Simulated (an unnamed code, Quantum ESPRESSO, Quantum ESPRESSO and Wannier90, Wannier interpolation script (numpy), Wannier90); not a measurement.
**Berry curvature and Hall response of free-standing triangular Os monolayer, spacing 2.603 A**

Wanted: a Wannier model of free-standing triangular Os monolayer, spacing 2.603 A with spin–orbit coupling, checked against the run, and its Hall response.

Method: PBE, plane waves, spinors with spin–orbit coupling; Wannier interpolation, in Quantum ESPRESSO and Wannier90.

## 1. The structure

The cell holds 1 atom: 1 Os. Cell: a = 2.603 Å, b = 2.603 Å, c = 14.000 Å, α = 90.0°, β = 90.0°, γ = 120.0°. model lattice. Vacuum lies along c.

 

## 2. The state with spin–orbit coupling

Without spin–orbit coupling the anomalous Hall conductivity of a collinear magnet vanishes, so the run uses two-component states. It also sets the energy scale for the windows of the Wannier step. With the coupling on, the direction of the moments lowers the symmetry and decides which components may be finite.

Starting order: parallel moments, majority spin along (0.00, 0.00, 1.00).

scf.in reads:

```
&control
  calculation = 'scf', prefix = 'w', outdir = './tmp', pseudo_dir = './pseudo'
/
&system
  ibrav = 0, nat = 1, ntyp = 1
  ecutwfc = 63
  occupations = 'smearing', smearing = 'fd', degauss = 0.003675
  nbnd = 29
  noncolin = .true., lspinorb = .true.
  starting_magnetization(1) = 0.094, angle1(1) = 0.0000, angle2(1) = 0.0000
/
&electrons
  conv_thr = 1e-09, mixing_beta = 0.4, mixing_mode = 'plain', electron_maxstep = 100
/
CELL_PARAMETERS angstrom
 2.60300000 0.00000000 0.00000000
 -1.30150000 2.25426400 0.00000000
 0.00000000 0.00000000 14.00000000
ATOMIC_SPECIES
 Os 1.0 Os.upf
ATOMIC_POSITIONS crystal
 Os 0.00000000 0.00000000 0.50000000
K_POINTS automatic
 9 9 1 0 0 0
```

On the command line:

```sh
$ OMP_NUM_THREADS=1 mpirun -n 2 pw.x -nk 2 -in scf.in > scf.out
```

Output:

```text
[excerpt: banner, timings and solver notes left out]
Program PWSCF v.7.5 starts
     bravais-lattice index     =            0
     lattice parameter (alat)  =       4.9190  a.u.
     unit-cell volume          =     554.3749 (a.u.)^3
     number of atoms/cell      =            1
     number of atomic types    =            1
     number of electrons       =        16.00
     number of Kohn-Sham states=           29
     kinetic-energy cutoff     =      63.0000  Ry
     charge density cutoff     =     252.0000  Ry
     scf convergence threshold =      1.0E-09
     mixing beta               =       0.4000
     number of iterations used =            8  plain     mixing
     Exchange-correlation= PBE
                           (   1   4   3   4   0   0   0)
     Noncollinear calculation with spin-orbit
     celldm(1)=   4.918957  celldm(2)=   0.000000  celldm(3)=   0.000000
     celldm(4)=   0.000000  celldm(5)=   0.000000  celldm(6)=   0.000000
     crystal axes: (cart. coord. in units of alat)
               a(1) = (   1.000000   0.000000   0.000000 )
               a(2) = (  -0.500000   0.866025   0.000000 )
               a(3) = (   0.000000   0.000000   5.378410 )
     reciprocal axes: (cart. coord. in units 2 pi/alat)
               b(1) = (  1.000000  0.577350 -0.000000 )
               b(2) = (  0.000000  1.154701  0.000000 )
               b(3) = (  0.000000 -0.000000  0.185929 )
     PseudoPot. # 1 for Os read from file:
     ./pseudo/Os.upf
     Pseudo is Norm-conserving + core correction, Zval = 16.0
     Generated using ONCVPSP code by D. R. Hamann
     atomic species   valence    mass     pseudopotential
     Os               16.00     1.00000     Os( 1.00)
     24 Sym. Ops., with inversion, found
   Cartesian axes
     site n.     atom                  positions (alat units)
         1        Os     tau(   1) = (   0.0000000   0.0000000   2.6892048  )
     number of k points=    12  Fermi-Dirac smearing, width (Ry)=  0.0037
                       cart. coord. in units 2pi/alat
        k(    1) = (   0.0000000   0.0000000   0.0000000), wk =   0.0123457
        k(    2) = (   0.0000000   0.1283001   0.0000000), wk =   0.0740741
        k(    3) = (   0.0000000   0.2566001   0.0000000), wk =   0.0740741
        k(    4) = (   0.0000000   0.3849002   0.0000000), wk =   0.0740741
        k(    5) = (   0.0000000   0.5132003   0.0000000), wk =   0.0740741
        k(    6) = (   0.1111111   0.1924501   0.0000000), wk =   0.0740741
        k(    7) = (   0.1111111   0.3207502   0.0000000), wk =   0.1481481
        k(    8) = (   0.1111111   0.4490502   0.0000000), wk =   0.1481481
[... cut ...]
          k = 0.1111 0.5774 0.0000 (  4700 PWs)   bands (ev):
   -86.4043 -86.1219 -54.7837 -54.7392 -43.0209 -42.9085 -42.3656 -42.2244
    -6.1404  -5.9527  -4.2848  -3.9327  -0.9727  -0.8031  -0.1548   0.2406
     0.5945   0.7324   5.3003   5.5179   8.0644   8.4961   8.6833   8.9929
    11.5668  11.6513  11.8768  11.9383  12.6683
          k = 0.2222 0.3849 0.0000 (  4698 PWs)   bands (ev):
   -86.4188 -86.1364 -54.7467 -54.7045 -42.8712 -42.7588 -42.3938 -42.2559
    -4.3928  -4.2039  -3.6884  -3.4758  -3.3206  -3.2819  -1.3096  -1.0560
    -0.4123  -0.1726   4.0534   4.3020   6.7231   7.0665   9.1784   9.2310
    10.5759  10.6360  10.7440  10.7980  12.2323
          k = 0.2222 0.5132 0.0000 (  4674 PWs)   bands (ev):
   -86.4001 -86.1176 -54.7919 -54.7469 -42.9988 -42.8189 -42.5086 -42.2989
    -4.6227  -4.4395  -3.7903  -3.4394  -1.9294  -1.9141  -1.4363  -1.2952
    -0.6655   0.2265   6.6577   6.8967   8.7215   8.8548   9.3307   9.3460
    11.6937  11.7495  12.3917  12.4115  12.7438
          k = 0.3333 0.5774 0.0000 (  4698 PWs)   bands (ev):
   -86.3937 -86.1112 -54.8069 -54.7609 -43.0213 -42.7429 -42.6509 -42.3413
    -3.2094  -3.1783  -3.1316  -2.9846  -2.8448  -2.8113  -2.4600  -2.2362
    -0.6247   0.3337   7.5589   7.8582   9.4253   9.5252   9.8385  10.0457
    10.5327  11.0224  13.2493  13.3472  13.3556
     the Fermi energy is    -0.5761 ev
!    total energy              =    -202.57893357 Ry
     estimated scf accuracy    <          6.9E-10 Ry
     smearing contrib. (-TS)   =      -0.00124356 Ry
     internal energy E=F+TS    =    -202.57769001 Ry
     The total energy is F=E-TS. E is the sum of the following terms:
     one-electron contribution =    -554.18036807 Ry
     hartree contribution      =     273.60236364 Ry
     xc contribution           =     -41.18712902 Ry
     ewald contribution        =     119.18744344 Ry
     total magnetization       =    -0.00    -0.00     0.69 Bohr mag/cell
     absolute magnetization    =     0.70 Bohr mag/cell
     convergence has been achieved in  13 iterations
     XML data file, charge density, pseudopotentials, collected wavefunctions
     Called by init_run:
     Called by electrons:
     Called by c_bands:
     Called by *egterg:
     Called by h_psi:
                                        0.00s GPU  (     343 calls)
     General routines
     Parallel routines
=------------------------------------------------------------------------------=
   JOB DONE.
=------------------------------------------------------------------------------=
=------------------------------------------------------------------------------=
   JOB DONE.
=------------------------------------------------------------------------------=
```

Elapsed: 29 s, on 2 MPI ranks of Arm Neoverse V2, shared host.

Numbers from this step:

- Fermi energy: -0.5761 eV
- magnetization: 0, 0, 0.69 μB
- absolute magnetization: 0.7 μB

Spin moment in the sphere by atom:

```
atom  x (μB)  y (μB)  z (μB)   size
 Os1   0.000   0.000   0.529  0.529
```

The run ends ferromagnetic, in the typed pattern.

## 3. States along a path

A path that lies mostly off the mesh serves as the test of the interpolation.

bands.in reads:

```
&control
  calculation = 'bands', prefix = 'w', outdir = './tmp', pseudo_dir = './pseudo', verbosity = 'low'
/
&system
  ibrav = 0, nat = 1, ntyp = 1
  ecutwfc = 63
  occupations = 'smearing', smearing = 'fd', degauss = 0.003675
  nbnd = 29
  noncolin = .true., lspinorb = .true.
  starting_magnetization(1) = 0.094, angle1(1) = 0.0000, angle2(1) = 0.0000
/
&electrons
  conv_thr = 1e-09, mixing_beta = 0.4, mixing_mode = 'plain', electron_maxstep = 100, diago_full_acc = .true.
/
CELL_PARAMETERS angstrom
 2.60300000 0.00000000 0.00000000
 -1.30150000 2.25426400 0.00000000
 0.00000000 0.00000000 14.00000000
ATOMIC_SPECIES
 Os 1.0 Os.upf
ATOMIC_POSITIONS crystal
 Os 0.00000000 0.00000000 0.50000000
K_POINTS crystal_b
4
 0.00000000 0.00000000 0.00000000 10
 0.50000001 -0.00000001 0.00000000 10
 0.33333334 0.33333331 0.00000000 10
 0.00000000 0.00000000 0.00000000 10
```

On the command line:

```sh
$ OMP_NUM_THREADS=1 mpirun -n 2 pw.x -nk 2 -in bands.in > bands.out
```

Output:

```text
[excerpt: banner, timings and solver notes left out]
[banner, memory and clock lines left out]
     bravais-lattice index     =            0
     lattice parameter (alat)  =       4.9190  a.u.
     unit-cell volume          =     554.3749 (a.u.)^3
     number of atoms/cell      =            1
     number of atomic types    =            1
     number of electrons       =        16.00
     number of Kohn-Sham states=           29
     kinetic-energy cutoff     =      63.0000  Ry
     charge density cutoff     =     252.0000  Ry
     Exchange-correlation= PBE
[...]
-0.2750   0.0353   1.0418   1.4558   1.6829   2.0967   5.0681   5.1143
     5.9635   5.9896   6.7257   6.8070   9.2939
          k = 0.0000 0.0000 0.0000 (  4711 PWs)   bands (ev):
   -86.5176 -86.2357 -54.5059 -54.4796 -42.4593 -42.1733 -42.0069 -41.7220
    -8.3284  -8.1903  -3.2851  -3.0044  -2.7617  -2.5400  -2.0769  -1.8326
     0.2089   0.4867   0.8877   1.3058   1.4308   1.8850   4.9737   5.0195
     5.8293   5.8516   6.6340   6.7155   9.1568
     XML data file, pseudopotentials, collected wavefunctions
                                        0.00s GPU  (     913 calls)
                                        0.00s GPU  (     913 calls)
```

Run time: 40 s. Hardware: 2 MPI ranks; 80 s of CPU time.

## 4. Non-self-consistent run

This interface needs every point of a uniform mesh, without symmetry, and many empty states for the outer window.

nscf.in reads:

```
&control
  calculation = 'nscf', prefix = 'w', outdir = './tmp', pseudo_dir = './pseudo', verbosity = 'low'
/
&system
  ibrav = 0, nat = 1, ntyp = 1
  ecutwfc = 63
  occupations = 'smearing', smearing = 'fd', degauss = 0.003675
  nbnd = 89
  noncolin = .true., lspinorb = .true.
  starting_magnetization(1) = 0.094, angle1(1) = 0.0000, angle2(1) = 0.0000
  nosym = .true., noinv = .true.
/
&electrons
  conv_thr = 1e-09, mixing_beta = 0.4, mixing_mode = 'plain', electron_maxstep = 100, diago_full_acc = .true.
/
CELL_PARAMETERS angstrom
 2.60300000 0.00000000 0.00000000
 -1.30150000 2.25426400 0.00000000
 0.00000000 0.00000000 14.00000000
ATOMIC_SPECIES
 Os 1.0 Os.upf
ATOMIC_POSITIONS crystal
 Os 0.00000000 0.00000000 0.50000000
K_POINTS crystal
36
 0.0000000000 0.0000000000 0.0000000000 0.02777778
 0.0000000000 0.1666666667 0.0000000000 0.02777778
 0.0000000000 0.3333333333 0.0000000000 0.02777778
 ... (the rest of the uniform mesh)
```

On the command line:

```sh
$ OMP_NUM_THREADS=1 mpirun -n 2 pw.x -nk 2 -in nscf.in > nscf.out
```

Output:

```text
[excerpt: banner, timings and solver notes left out]
[banner, memory and clock lines left out]
     bravais-lattice index     =            0
     lattice parameter (alat)  =       4.9190  a.u.
     unit-cell volume          =     554.3749 (a.u.)^3
     number of atoms/cell      =            1
     number of atomic types    =            1
     number of electrons       =        16.00
     number of Kohn-Sham states=           89
     kinetic-energy cutoff     =      63.0000  Ry
     charge density cutoff     =     252.0000  Ry
[...]
23.7233  23.7645  24.3861  24.4568  25.0034  25.1307  25.7642  25.8126
    27.1375  27.1799  27.3438  27.4175  28.1053  28.1488  28.2996  28.4836
    30.1207  30.1381  30.2194  30.2692  31.7427  31.8158  31.9435  31.9465
    33.1206  33.3219  33.4677  33.4947  33.7420  33.8413  34.3853  34.4585
    34.6655
     the Fermi energy is    -0.7822 ev
     (compare with:    -0.5761 eV, computed in scf)
     XML data file, pseudopotentials, collected wavefunctions
                                        0.00s GPU  (     972 calls)
                                        0.00s GPU  (     972 calls)
```

It took 3.5 min on 2 MPI ranks.

## 5. The interface to Wannier90

Overlaps between neighbouring points give spreads and the position operator; the spin matrices serve the spin current.

pw2wan.in reads:

```
&inputpp
  outdir = './tmp', prefix = 'w', seedname = 'w'
  write_mmn = .true., write_amn = .true., write_spn = .true., spn_formatted = .true.
/
```

On the command line:

```sh
$ OMP_NUM_THREADS=1 mpirun -n 2 pw2wannier90.x -in pw2wan.in > pw2wannier90.out
```

Output:

```text
[excerpt: banner, timings and solver notes left out]
[banner, memory and clock lines left out]
     Reading nscf_save data
     ./tmp/w.save/
     IMPORTANT: XC functional enforced from input :
     Exchange-correlation= PBE
                           (   1   4   3   4   0   0   0)
     Any further DFT definition will be discarded
     Please, verify this is what you really want
     Reading collected, re-writing distributed wavefunctions
      Spin CASE ( non-collinear )
  Wannier mode is: standalone
  -----------------
  *** Reading nnkp
  -----------------
[...]
0.000000    0.000000    2.689205  1  1  1    1.000000
[... cut ...]
  *** Compute  A projections
  Number of local k points =       36
  AMN calculated
  ---------------
  *** Compute  M
  ---------------
  Number of local k points =       36
  MMN calculated
  ------------------
  *** Compute  Spin
  ------------------
  Number of local k points =       36
  SPIN calculated
  *** Orbital terms are not computed
  *** SHC terms are not computed
  ----------------
  *** Write bands
  ----------------
  *** Plot info is not printed
  *** Parity info is not printed
  ------------
  *** Stop pp
  ------------
     Internal routines:
     Internal routines:
```

The job ended after 31 s (2 MPI ranks; 63 s of CPU time).

## 6. Wannier90

The subspace is chosen for smoothness across the zone with the frozen states kept; with no localisation steps the functions are the projections of the trial orbitals on that subspace.

w.win reads:

```
num_wann = 18
num_bands = 81
exclude_bands = 1-8
dis_win_max = 32.37
dis_froz_max = 2.42
dis_num_iter = 100
dis_conv_tol = 1e-7
dis_mix_ratio = 0.8
num_iter = 0
conv_tol = 1e-6
conv_window = 4
num_print_cycles = 50
guiding_centres = true
spinors = true
spn_formatted = true
write_u_matrices = true
begin projections
f=0.000000,0.000000,0.500000:s;p;d
end projections
begin unit_cell_cart
ang
 2.60300000 0.00000000 0.00000000
 -1.30150000 2.25426400 0.00000000
 0.00000000 0.00000000 14.00000000
end unit_cell_cart
begin atoms_frac
Os 0.00000000 0.00000000 0.50000000
end atoms_frac
mp_grid = 6 6 1
begin kpoints
 0.0000000000 0.0000000000 0.0000000000
 0.0000000000 0.1666666667 0.0000000000
 0.0000000000 0.3333333333 0.0000000000
 ... (the rest of the uniform mesh)
end kpoints
```

On the command line:

```sh
$ OMP_NUM_THREADS=1 mpirun -n 2 wannier90.x w > wannier90.out
```

Output:

```text
[excerpt: banners, tables of k-points and intermediate centres left out]
                                    SYSTEM
                                    ------
                              Lattice Vectors (Ang)
                    a_1     2.603000   0.000000   0.000000
                    a_2    -1.301500   2.254264   0.000000
                    a_3     0.000000   0.000000  14.000000
                   Unit Cell Volume:      82.14989  (Ang^3)
                        Reciprocal-Space Vectors (Ang^-1)
                    b_1     2.413825   1.393622  -0.000000
                    b_2     0.000000   2.787245   0.000000
                    b_3     0.000000  -0.000000   0.448799
 *----------------------------------------------------------------------------*
 |   Site       Fractional Coordinate          Cartesian Coordinate (Ang)     |
 +----------------------------------------------------------------------------+
 | os   1   0.00000   0.00000   0.50000   |    0.00000   0.00000   7.00000    |
 *----------------------------------------------------------------------------*
                                ------------
                                K-POINT GRID
                                ------------
[... cut ...]
 Final State
  WF centre and spread    1  (  0.000000, -0.000000,  7.000000 )     2.05821645
  WF centre and spread    2  ( -0.000000,  0.000000,  7.000000 )     2.07873284
  WF centre and spread    3  ( -0.000000,  0.000000,  7.000000 )     2.30561741
  WF centre and spread    4  (  0.000000, -0.000000,  7.000000 )     2.35498176
  WF centre and spread    5  (  0.000000, -0.000000,  7.000000 )     2.51000709
  WF centre and spread    6  ( -0.000000, -0.000000,  7.000000 )     2.53203328
  WF centre and spread    7  (  0.000000, -0.000000,  7.000000 )     2.51001384
  WF centre and spread    8  (  0.000000, -0.000000,  7.000000 )     2.53204043
  WF centre and spread    9  (  0.000000, -0.000000,  7.000000 )     1.03284566
  WF centre and spread   10  ( -0.000000,  0.000000,  7.000000 )     1.06657218
  WF centre and spread   11  (  0.000000, -0.000000,  7.000000 )     1.03890997
  WF centre and spread   12  ( -0.000000, -0.000000,  7.000000 )     1.04491906
  WF centre and spread   13  ( -0.000000, -0.000000,  7.000000 )     1.03891003
  WF centre and spread   14  (  0.000000, -0.000000,  7.000000 )     1.04491912
  WF centre and spread   15  (  0.000000, -0.000000,  7.000000 )     0.87469958
  WF centre and spread   16  ( -0.000000, -0.000000,  7.000000 )     0.87617272
  WF centre and spread   17  (  0.000000, -0.000000,  7.000000 )     0.87469958
  WF centre and spread   18  ( -0.000000, -0.000000,  7.000000 )     0.87617273
  Sum of centres and spreads (  0.000000,  0.000000,126.000000 )    28.65046374
         Spreads (Ang^2)       Omega I      =    17.271248364
        ================       Omega D      =     0.000880183
                               Omega OD     =    11.378335188
    Final Spread (Ang^2)       Omega Total  =    28.650463735
 Writing checkpoint file w.chk... done
 *---------------------------------------------------------------------------*
 |                               PLOTTING                                    |
 *---------------------------------------------------------------------------*
 *===========================================================================*
 *===========================================================================*
 All done: wannier90 exiting
```

Wannier90's subspace iteration was stopped at its cap, which is common practice; the check of the interpolation is the first test of the model.

This step gave:

* gauge-invariant spread: 17.27 Å²
* diagonal spread: 8.80e-4 Å²
* off-diagonal spread: 11.38 Å²
* total spread: 28.65 Å²

[end of part 1 of 3]

[Logs and program files are shortened in this print: banners, set-up blocks, solver, clock and traceback lines can be left out without a mark of their own.]

[Logs are printed without paths, hosts, clocks, repeated set-up lines and the standing remarks that a program may print on its own settings, such as how far it seeks lower states.]

[Hosts, paths, dates, database ids (printed as entryN), source tags and the programs' standing remarks are cut or masked in the printed files.]

[Where a cell is said to come from a database of computed structures, the database is the Materials Project.]

[Lattice constants of own cells that a recipe calls measured were typed without a cited source.]
